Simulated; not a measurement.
# Calculated records

### GdTl2Sn2: relaxing a made-up structure

It takes space group I4/mmm (No. 139, tetragonal). Conventional cell: a = 4.310 Å, b = 4.310 Å, c = 15.750 Å, α = 90.00°, β = 90.00°, γ = 90.00°. Nearest to Tl lie 4 Tl at 3.05 Å and 4 Sn at 3.31 Å. Nearest to Gd lie 8 Sn at 3.37 Å. Nearest to Sn lie 1 Sn at 2.85 Å and 4 Tl at 3.31 Å and 4 Gd at 3.37 Å. Farther neighbours are not listed.

```xyz
5
Lattice="-2.1552 2.1552 7.8750 2.1552 -2.1552 7.8750 2.1552 2.1552 -7.8750" Properties=species:S:1:pos:R:3 pbc="T T T"
Tl    2.1552    0.0000    3.9375
Tl    0.0000    2.1552    3.9375
Gd    0.0000    0.0000    0.0000
Sn    0.0000    0.0000    9.3016
Sn    0.0000    0.0000    6.4485
```

* method: DFT, PBEsol, plane-wave PAW, default files, scalar-relativistic, ferromagnetic start, cell and ions relaxed at zero pressure (and 1 further level or step)
* program: unnamed code
* settings of one run: cutoff 420 eV, 8×8×8 k-mesh, Fermi-Dirac occupations, smearing width 0.05 eV, collinear spin, starting moments 0 0 7 0 0 μB
* cost: 2 runs, 3.2 min in all on 4 threads of Intel Xeon Platinum 8488C (Sapphire Rapids), shared host (the runs of this entry)
* notes: The run is spin-polarised, with a total moment of 7.02 μB a cell (absolute 7.13). The f shell may be open and has no Hubbard U, so its place in energy and the volume are uncertain. Bands cross the Fermi level, so it is a metal or semimetal at this level. Spin-orbit coupling is left out, which can matter for elements this heavy.
* space group, relaxed: I4/mmm
* conventional cell: a = 4.310, b = 4.310, c = 15.750 Å; α = 90.0°, β = 90.0°, γ = 90.0°
* volume per atom: 29.26 Å³ (guess 27.44)
* total moment: 7.02 μB in the cell of 5 atoms

GdTl2Sn2 relaxes to I4/mmm with a = 4.310, b = 4.310 and c = 15.750 Å. The guessed volume was 6 % too small.

[Logs are printed without paths, hosts, clocks, repeated set-up lines and the standing remarks that a program may print on its own settings, such as how far it seeks lower states.]

[Hosts, paths, dates, database ids (printed as entryN), source tags and the programs' standing remarks are cut or masked in the printed files.]
